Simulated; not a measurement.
**The 1T-NiTe2 monolayer under a gate**

Aim: charge, voltage and capacitance of the 1T-NiTe2 monolayer in a field-effect set-up.

Main program and level: unnamed code; plane-wave DFT, PBE-D3(BJ), built-in PAW, in the first sound run; inputs show where later runs differ.

## (1) Starting point

The cell holds 3 atoms: 2 Te and 1 Ni. Its edges and angles: a = 3.780 Å, b = 3.780 Å, c = 36.004 Å, α = 90.0°, β = 90.0°, γ = 120.0°. Vacuum lies along c.

## (2) Relaxation

The starting cell is a guess, so the in-plane lattice and the atoms are relaxed first, with the slab cut off from its images along the normal.

The input, input.yaml:

```yaml
crystal:
  lattice:
    - [3.78, 0.0, 0.0]
    - [-1.89, 3.2735760263, 0.0]
    - [0.0, 0.0, 36.0039616611]
  atoms:
    - { symbol: Te, position: [0.6666666667, 0.3333333333, 0.4652265814] }
    - { symbol: Ni, position: [0.0, 0.0, 0.5] }
    - { symbol: Te, position: [0.3333333333, 0.6666666667, 0.5347734186] }
  periodic: [true, true, false]
kpoints:
  mp_grid: { grid: [12, 12, 1] }
hamiltonian:
  xc: pbe
  dispersion: d3bj
scf:
  occupations: { method: fermi_dirac, width: 0.05 }
  convergence: { dr2_threshold: 1.0e-09 }
relax:
  f_tol: 0.004
  max_steps: 90
  cell: {}
output:
  write_potential: true
  write_density: true
  volumetric_format: npy
```

Run with:

```
> dft run input.yaml --threads 4 --pin off --max-ram 16384MiB --backend cpu --events-out ev --progress --plain --runs-dir out
```

Numbers of over 12 decimals in the logs are rounded to 6 here.

The log of the run:

```text
Warning: relax.cell: scf.convergence.dr2_threshold = 1e-9 eV is looser than the 1.91878355631e-10 eV advised for a relaxation that steers and ends on the stress (1e-10 eV for each atom of the cell: 3, times the square of relax.cell.stress_2d_tol = 0.05 N/m over 12.5 Å (the atoms' height at the walk's start and 5 Å past either face), 3.999e-2 GPa, over a crystal's default 0.05). What an SCF threshold leaves in a stress goes as its square root, and in the free energy as the threshold itself, and one threshold admits the most on a small cell: [figures from the program's tests cut] Set scf.convergence.dr2_threshold to 1.91878355631e-10 eV or tighter. [rest of the remark cut]
Engine: dft, aarch64-unknown-linux-gnu
Pseudopotentials: kind: paw
Pseudopotential: Te, paw, valence charge 16, recommended cutoff 420 eV (normal), Te.paw
Pseudopotential: Ni, paw, valence charge 18, recommended cutoff 420 eV (normal), Ni.paw
Functional definition: PBE
  parameter kappa = 0.804
  parameter beta = 0.066725
  exchange = pbe_x(kappa = kappa, mu = beta*pi^2/3)
  correlation = pbe_c(beta = beta)
Crystal: 3 atoms, lattice volume = 445.517 Å³
Basis set: ecut = 420 eV, 8749 PW (Γ), exchange–correlation on 54×54×486 points (8 copies of the dense FFT grid, shifted against one another)
Bands: 30, of which v1, the nominal top of the filled ones, is band 25 counted from 1 (24 counted from 0)
Symmetry: 12 space group operations
Space group: P-3m1 (ITA 164), of the structure as read, at distance tolerance 7.6e-5 Å
k-points: 19 of 144
Non-local potential: Te, projectors of the file, l = 0: 2, l = 1: 2, l = 2: 2, l = 3: 2
Non-local potential: Ni, projectors of the file, l = 0: 3, l = 1: 2, l = 2: 3, l = 3: 1
PAW form: soft (Blöchl's): semilocal exchange-correlation on the pseudo side does not see the compensation charge
PAW one-centre angular grid: Te, 590 points (default); XC on 64 Gauss nodes
PAW one-centre angular grid: Ni, 590 points (default); XC on 64 Gauss nodes
Initial density: superposition of atomic densities (neutral atoms: chi_scale 0, normalization atom), corrected by the library's trained network
Initial wavefunctions: pseudopotential atomic-orbital guess
Functional: x = pbe(κ = 0.804, μ = 0.219515), c = pbe(β = 0.066725)
SCF iter   1: F=—  HF=-19800.934823 eV  |F-HF|=—  |Δ(HF+E_count)|=         —  Δρ=3.25e-3  dr2=3.93e-2  ethr=1.77e-3  ⟨swp⟩=16.3  Hψ=4077  notcnv=0
preconditioner: auto → LDOS  [insulator: Δε(μ)=0.165 eV  Ē_g=7.903 eV  σ=0.050 eV  W_gap=0.60  n_scr=20 (ndim 8)  ℏωp=8.3 eV  f_vac=0.813  D(μ)=0.77/eV (n_scr^D=6)  ε∞_Penn≈2.1  β→1.0]
SCF iter   2: F=—  HF=-19800.938466 eV  |F-HF|=—  |Δ(HF+E_count)|=   3.64e-3  Δρ=6.46e-3  dr2=1.46e-1  ethr=7.87e-5  ⟨swp⟩=4.2  Hψ=1625  notcnv=0  defer=1
SCF iter   3: F=—  HF=-19800.928702 eV  |F-HF|=—  |Δ(HF+E_count)|=   9.76e-3  Δρ=1.65e-3  dr2=8.15e-3  ethr=7.87e-5  ⟨swp⟩=3.2  Hψ=977  notcnv=0  defer=1
SCF iter   4: F=—  HF=-19800.928005 eV  |F-HF|=—  |Δ(HF+E_count)|=   6.98e-4  Δρ=2.12e-4  dr2=2.75e-4  ethr=1.63e-5  ⟨swp⟩=3.1  Hψ=945  notcnv=0  defer=1
SCF iter   5: F=—  HF=-19800.927961 eV  |F-HF|=—  |Δ(HF+E_count)|=   4.37e-5  Δρ=1.05e-4  dr2=3.04e-5  ethr=5.50e-7  ⟨swp⟩=2.9  Hψ=908  notcnv=0  defer=1
SCF iter   6: F=—  HF=-19800.927942 eV  |F-HF|=—  |Δ(HF+E_count)|=   1.87e-5  Δρ=4.68e-5  dr2=7.22e-6  ethr=6.08e-8  ⟨swp⟩=3.7  Hψ=1206  notcnv=0  defer=1
SCF iter   7: F=—  HF=-19800.927944 eV  |F-HF|=—  |Δ(HF+E_count)|=   1.76e-6  Δρ=1.59e-5  dr2=8.53e-7  ethr=1.44e-8  ⟨swp⟩=2.0  Hψ=669  notcnv=0  defer=1
SCF iter   8: F=—  HF=-19800.928025 eV  |F-HF|=—  |Δ(HF+E_count)|=   8.12e-5  Δρ=3.20e-6  dr2=3.24e-8  ethr=1.71e-9  ⟨swp⟩=2.1  Hψ=823  notcnv=0  defer=1
SCF iter   9: F=-19800.928025 eV  HF=-19800.928025 eV  |F-HF|=2.92e-9  |Δ(HF+E_count)|=  4.29e-10  Δρ=1.55e-7  dr2=7.29e-11  ethr=2.00e-12  ⟨swp⟩=11.3  Hψ=4945  notcnv=0
SCF 1 converged in 9 iterations: F = -19800.928025 eV  dr2 = 7.29e-11
  greatest PAW one-centre occupation: 1.000 electrons in one spin orbital (limit 2), on the Ni atom at site 1 (counted from 0), in its partial waves of l = 1
relax step   1: F+E_penalty+E_count = -19800.92802531 eV  Δ(F+E_penalty+E_count) = +0.000e0 eV  max|allowed force component| = 9.849e-1 eV/Å  Δτ_max = 0.0000 Å  P = +2.027 N/m  Ω = 445.517 Å³  fix = [c, alpha, beta]  reactions: c +0.000 N/m  (9 SCF iters, accepted)
Crystal: 3 atoms, lattice volume = 437.729 Å³
Basis set: ecut = 420 eV, 8617 PW (Γ), exchange–correlation on 54×54×486 points (8 copies of the dense FFT grid, shifted against one another)
Initial density: handed on by an earlier stage of this run
Initial wavefunctions: those handed on with the density
iter 1 solved again at ethr=8.64e-5 eV; its pass at ethr=3.10e-3 eV (dr2=4.32e-2 eV) is discarded
SCF iter   1: F=—  HF=-19801.003222 eV  |F-HF|=—  |Δ(HF+E_count)|=         —  Δρ=4.68e-3  dr2=4.39e-2  ethr=8.64e-5  ⟨swp⟩=2.9  Hψ=4384  notcnv=0
preconditioner: auto → LDOS  [metal: Δε(μ)=0.054 eV  Ē_g=7.521 eV  σ=0.050 eV  W_gap=0.25  n_scr=20 (ndim 8)  ℏωp=8.3 eV  f_vac=0.800  D(μ)=2.57/eV (n_scr^D=10)  β→1.0]
SCF iter   2: F=—  HF=-19800.999546 eV  |F-HF|=—  |Δ(HF+E_count)|=   3.68e-3  Δρ=1.84e-3  dr2=8.28e-3  ethr=8.64e-5  ⟨swp⟩=3.6  Hψ=1278  notcnv=0
SCF iter   3: F=—  HF=-19800.998923 eV  |F-HF|=—  |Δ(HF+E_count)|=   6.23e-4  Δρ=1.58e-3  dr2=7.77e-3  ethr=1.66e-5  ⟨swp⟩=3.0  Hψ=1306  notcnv=0
SCF iter   4: F=—  HF=-19800.998908 eV  |F-HF|=—  |Δ(HF+E_count)|=   1.47e-5  Δρ=4.13e-4  dr2=6.52e-4  ethr=1.55e-5  ⟨swp⟩=2.8  Hψ=836  notcnv=0
SCF iter   5: F=—  HF=-19800.998826 eV  |F-HF|=—  |Δ(HF+E_count)|=   8.26e-5  Δρ=3.25e-4  dr2=2.90e-4  ethr=1.30e-6  ⟨swp⟩=3.6  Hψ=1264  notcnv=0
SCF iter   6: F=—  HF=-19800.998785 eV  |F-HF|=—  |Δ(HF+E_count)|=   4.09e-5  Δρ=3.82e-5  dr2=6.21e-6  ethr=5.81e-7  ⟨swp⟩=2.3  Hψ=804  notcnv=0
SCF iter   7: F=—  HF=-19800.998805 eV  |F-HF|=—  |Δ(HF+E_count)|=   2.03e-5  Δρ=2.15e-5  dr2=1.73e-6  ethr=1.24e-8  ⟨swp⟩=3.4  Hψ=1308  notcnv=0
SCF iter   8: F=—  HF=-19800.998893 eV  |F-HF|=—  |Δ(HF+E_count)|=   8.82e-5  Δρ=2.47e-5  dr2=1.92e-6  ethr=3.45e-9  ⟨swp⟩=2.5  Hψ=819  notcnv=0
SCF iter   9: F=—  HF=-19800.998893 eV  |F-HF|=—  |Δ(HF+E_count)|=   6.26e-8  Δρ=6.81e-6  dr2=1.38e-7  ethr=3.45e-9  ⟨swp⟩=1.7  Hψ=684  notcnv=0  defer=1
SCF iter  10: F=—  HF=-19800.998894 eV  |F-HF|=—  |Δ(HF+E_count)|=   4.03e-7  Δρ=7.04e-7  dr2=1.00e-9  ethr=2.75e-10  ⟨swp⟩=2.8  Hψ=849  notcnv=0  defer=1
SCF iter  11: F=-19800.998894 eV  HF=-19800.998894 eV  |F-HF|=1.43e-9  |Δ(HF+E_count)|=   1.66e-7  Δρ=4.30e-7  dr2=6.03e-10  ethr=2.00e-12  ⟨swp⟩=12.1  Hψ=4311  notcnv=0
[...]
relax step   5: F+E_penalty+E_count = -19801.03930497 eV  Δ(F+E_penalty+E_count) = -2.819e-4 eV  max|allowed force component| = 1.074e-2 eV/Å  Δτ_max = 0.0049 Å  P = -0.065 N/m  Ω = 430.295 Å³  energy of the carried Pulay correction = +5.383e-4 eV  fix = [c, alpha, beta]  reactions: c -0.000 N/m  (9 SCF iters, accepted)
[...]
relax step   6: F+E_penalty+E_count = -19801.04010618 eV  Δ(F+E_penalty+E_count) = -8.012e-4 eV  max|allowed force component| = 2.534e-3 eV/Å  Δτ_max = 0.0171 Å  P = -0.059 N/m  Ω = 425.920 Å³  energy of the carried Pulay correction = +6.964e-4 eV  fix = [c, alpha, beta]  reactions: c -0.000 N/m  (8 SCF iters, accepted)
[...]
relax step   7: F+E_penalty+E_count = -19801.04087888 eV  Δ(F+E_penalty+E_count) = -7.727e-4 eV  max|allowed force component| = 5.716e-3 eV/Å  Δτ_max = 0.0284 Å  P = +0.016 N/m  Ω = 418.359 Å³  energy of the carried Pulay correction = +9.736e-4 eV  fix = [c, alpha, beta]  reactions: c +0.000 N/m  (9 SCF iters, accepted)
[...]
relax step   8: F+E_penalty+E_count = -19801.04077820 eV  Δ(F+E_penalty+E_count) = +1.007e-4 eV  max|allowed force component| = 3.808e-3 eV/Å  Δτ_max = 0.0106 Å  P = -0.018 N/m  Ω = 421.100 Å³  energy of the carried Pulay correction = +8.726e-4 eV  fix = [c, alpha, beta]  reactions: c -0.000 N/m  (8 SCF iters, accepted)
[...]
relax step   9: F+E_penalty+E_count = -19801.04086908 eV  Δ(F+E_penalty+E_count) = -9.088e-5 eV  max|allowed force component| = 5.437e-4 eV/Å  Δτ_max = 0.0048 Å  P = -0.003 N/m  Ω = 419.847 Å³  energy of the carried Pulay correction = +9.186e-4 eV  fix = [c, alpha, beta]  reactions: c -0.000 N/m  (7 SCF iters, accepted)
Basis set: ecut = 420 eV, 8209 PW (Γ), exchange–correlation on 50×50×486 points (8 copies of the dense FFT grid, shifted against one another)
Initial wavefunctions: pseudopotential atomic-orbital guess (no wavefunctions were taken with the density)
iter 1 solved again at ethr=2.43e-6 eV; its pass at ethr=3.10e-3 eV (dr2=1.22e-3 eV) is discarded
SCF iter   1: F=—  HF=-19801.039880 eV  |F-HF|=—  |Δ(HF+E_count)|=         —  Δρ=2.65e-5  dr2=5.02e-7  ethr=2.43e-6  ⟨swp⟩=5.1  Hψ=5928  notcnv=0
eigensolver tolerance schedule: the retry pair's looser diagonalisation over-reported the residual by 2418.69 of it (diagonalisation noise at an unbounded share of the residual, at the tolerance the schedule requests for it); recorded, not acted on — ethr = c·dr2/N_el stays at c = 1.0e-1
preconditioner: auto → LDOS  [metal: Δε(μ)=0.065 eV  Ē_g=7.740 eV  σ=0.050 eV  W_gap=0.31  n_scr=20 (ndim 8)  ℏωp=8.5 eV  f_vac=0.801  D(μ)=2.39/eV (n_scr^D=10)  β→1.0]
SCF iter   2: F=—  HF=-19801.039961 eV  |F-HF|=—  |Δ(HF+E_count)|=   8.09e-5  Δρ=1.55e-4  dr2=7.38e-5  ethr=1.00e-9  ⟨swp⟩=5.5  Hψ=2025  notcnv=0
SCF iter   3: F=—  HF=-19801.039947 eV  |F-HF|=—  |Δ(HF+E_count)|=   1.35e-5  Δρ=5.05e-5  dr2=1.15e-5  ethr=1.00e-9  ⟨swp⟩=3.5  Hψ=1229  notcnv=0
SCF iter   4: F=—  HF=-19801.039953 eV  |F-HF|=—  |Δ(HF+E_count)|=   5.91e-6  Δρ=4.94e-5  dr2=6.34e-6  ethr=1.00e-9  ⟨swp⟩=3.3  Hψ=1279  notcnv=0
SCF iter   5: F=—  HF=-19801.039953 eV  |F-HF|=—  |Δ(HF+E_count)|=   5.09e-7  Δρ=4.13e-6  dr2=9.17e-8  ethr=1.00e-9  ⟨swp⟩=3.1  Hψ=1271  notcnv=0
SCF iter   6: F=—  HF=-19801.039954 eV  |F-HF|=—  |Δ(HF+E_count)|=   1.01e-6  Δρ=7.72e-7  dr2=1.48e-9  ethr=1.83e-10  ⟨swp⟩=3.6  Hψ=1198  notcnv=0
SCF iter   7: F=-19801.039954 eV  HF=-19801.039954 eV  |F-HF|=1.32e-8  |Δ(HF+E_count)|=   3.10e-7  Δρ=2.16e-7  dr2=2.39e-10  ethr=2.00e-12  ⟨swp⟩=18.5  Hψ=4778  notcnv=0
SCF 10 converged in 7 iterations: F = -19801.039954 eV  dr2 = 2.39e-10
relax step  10: F+E_penalty+E_count = -19801.03995398 eV  Δ(F+E_penalty+E_count) = +9.151e-4 eV  max|allowed force component| = 5.886e-4 eV/Å  Δτ_max = 0.0000 Å  P = -0.002 N/m  Ω = 419.847 Å³  fix = [c, alpha, beta]  reactions: c -0.000 N/m  stress off target by 2.15e-3 N/m on what of the cell is left free  SCF on the basis re-selected at this cell (its energy is not comparable with the rows above)  (7 SCF iters)
basis re-selected at this cell: Δ(F+E_penalty+E_count) = +9.151e-4 eV, ΔP = +0.001 N/m vs the last step (what re-selecting the basis moved, of the pressure what is left beyond the Pulay correction that the steps carried, after the strain that the cell walked since its last selection, with what the two solves' SCF thresholds leave and, on support functions, any second-order correction that the steps lacked; it is no measure of the basis error at this ecutwfc). The dense FFT grid was sized anew with the basis: this SCF ran on 25×25×243 points, the steps before it on 27×27×243, so part of this shift can come from that change (see relax.cell in the input reference). [rest of the remark cut]
WARN: The input density's exchange-correlation potential varies sharply where the density is thin. Do not read a vacuum level from v_tot or v_xc, or from such a field of the output density. On a cell that repeats whose density bears no net charge and no dipole along the vacuum's axis use v_es (v_loc + v_h of the components); under efield.dipole_correction with no amplitude use v_es + v_field, which holds any external [...]
SCF converged after 7 iterations
Free energy (F): -19801.039954 eV
Harris-Foulkes:  -19801.039954 eV  (|F-HF|=1.32e-8)
Internal energy: -19801.021143 eV  (E = F + TS)
E sigma→0 (E₀):  -19801.030549 eV
Entropy (-TS):   -0.018811 eV (-6.270 meV/atom)
Fermi energy:    -4.476370 eV
--- Per-component energies (eV) ---
  E_band       = -1658.335843
  E_kinetic    = 645.376421
  E_local      = -153449.536973  (includes V_loc(G=0)·N_el)
  E_nonlocal   = 16.366442
  E_hartree    = 76367.925806
  E_xc         = -333.452726
  E_vxc        = -317.727017  (∫ρ·V_xc dr)
  E_paw        = -10956.368203  (= ΣΔE_a)
  E_vpaw       = -1288.668803  (= ΣTr[D̂ρ^β])
  E_aug_tail   = 0.000051  (compensation charges beyond the density's cutoff)
  E_ewald      = 67909.647658
  E_disp       = -0.979620  (pairwise vdW)
  E_smearing   = -0.018811  (= −TS)
  E_closure    = -0.000000  (closes the sum)
  Σ components = -19801.039954   (vs F -19801.039954, Δ=0.00e0)
--- Forces (eV/Å), atoms counted from 1 ---
  atom   1  Te     0.00000000     0.00000000    -0.00058864
  atom   2  Ni     0.00000000     0.00000000     0.00000000
  atom   3  Te    -0.00000000     0.00000000     0.00058864
  max |Σ_I F_I| component: 0.00e0 eV/Å
--- 2D stress c σ (N/m, compression-positive) ---
       -0.002153      -0.000000      -0.000000
       -0.000000      -0.002153       0.000000
       -0.000000       0.000000      -0.000000
  P = ½ c Tr σ = -0.0022 N/m
--- Band table (eV; the first three rows and the last of 19) ---
  k-point 0: bands = [... 21 lower, -6.3947, -5.6438, -3.6952, -3.6952, -2.5613, -2.5613, -0.7474, -0.3824, ... 1 higher]
  k-point 1: bands = [... 21 lower, -6.4331, -5.5153, -4.2772, -3.8974, -3.0838, -2.6124, -0.6213, -0.2901, ... 1 higher]
  k-point 2: bands = [... 21 lower, -6.5585, -5.3429, -5.1969, -4.3851, -4.0086, -2.7414, -0.3107, -0.0433, ... 1 higher]
  k-point 18: bands = [... 21 lower, -7.4323, -6.7133, -6.1514, -6.1514, -4.2790, -4.2790, -0.3037, 1.7354, ... 1 higher]
  the weakly bound empty levels are not read free of the cell's end (no_gap_told)
--- Relaxed structure (9 steps of the walk, 9 accepted, 1 SCFs on fresh bases) ---
  F+E_penalty+E_count = -19801.03995398 eV   max|allowed force component| = 5.886e-4 eV/Å   (the final SCF, on the basis selected at the relaxed cell)
  cell:  # Å, volume = 419.8471 Å³
    - [3.669485, 0.0, 0]
    - [-1.834742, 3.177867, 0]
    - [0, 0, 36.0039616611]
  atoms:
    - { symbol: Te, position: [0.666667, 0.333333, 0.460152] }
    - { symbol: Ni, position: [0, 0, 0.500000] }
    - { symbol: Te, position: [0.333333, 0.666667, 0.539848] }
```

Run time: 52 s. Hardware: 4 threads of Arm Neoverse V1, shared host; peak memory 0.88 GiB; 3.3 min of CPU time.

This run has no spin polarisation, although Ni can carry a moment.

Relaxation path:

| step | energy less that of the first step (eV) | largest force component (eV/Å) | volume (Å³) |
| --- | --- | --- | --- |
| 1 | 0.0000 | 0.9849 | 445.52 |
| 2 | -0.0709 | 0.4840 | 437.73 |
| 3 | -0.1082 | 0.1229 | 433.68 |
| 4 | -0.1110 | 0.0230 | 431.25 |
| 5 | -0.1113 | 0.0107 | 430.29 |
| 6 | -0.1121 | 0.0025 | 425.92 |
| 7 | -0.1129 | 0.0057 | 418.36 |
| 8 | -0.1128 | 0.0038 | 421.10 |
| 9 | -0.1128 | 0.0005 | 419.85 |
| 10* | -0.1119 | 0.0006 | 419.85 |

Relaxation steps marked * repeat the geometry before them on a plane-wave basis chosen anew for their cell, so energy and pressure can jump there.

Forces are held to the 12 operations that the run works with; a distortion that breaks them can't arise in this run.

| cell as run | before | after | change |
| --- | --- | --- | --- |
| a (Å) | 3.780 | 3.669 | -2.9 % |
| b (Å) | 3.780 | 3.669 | -2.9 % |

The atoms that moved most (Å, along periodic axes as changes of fractional coordinates times the final cell, across vacuum about the mean position):

| atom | dx | dy | dz | length |
| --- | --- | --- | --- | --- |
| Te3 | 0.000 | 0.000 | 0.183 | 0.183 |
| Te1 | 0.000 | 0.000 | -0.183 | 0.183 |

The relaxed structure:

```xyz
3
Lattice="3.6695 0.0000 0.0000 -1.8347 3.1779 0.0000 0.0000 0.0000 36.0040" Properties=species:S:1:pos:R:3
Te    1.8347    1.0593   16.5673
Ni    0.0000    0.0000   18.0020
Te    0.0000    2.1186   19.4366
```

Numbers from this step:

| Quantity | Value |
| --- | --- |
| energy at zero smearing | -19801.0305 eV |

The lattice constant a goes from 3.780 to 3.669 Å.

(Continued in part 2 of 3.)

[Logs are printed without paths, hosts, clocks, repeated set-up lines and the standing remarks that a program may print on its own settings, such as how far it seeks lower states.]

[Hosts, paths, dates, database ids (printed as entryN), source tags and the programs' standing remarks are cut or masked in the printed files.]

[Maps of the electrostatic potential energy from the program leave out the sawtooth potential of an applied field or a dipole correction, so their vacuum need not be flat; planar profiles and work functions include it.]
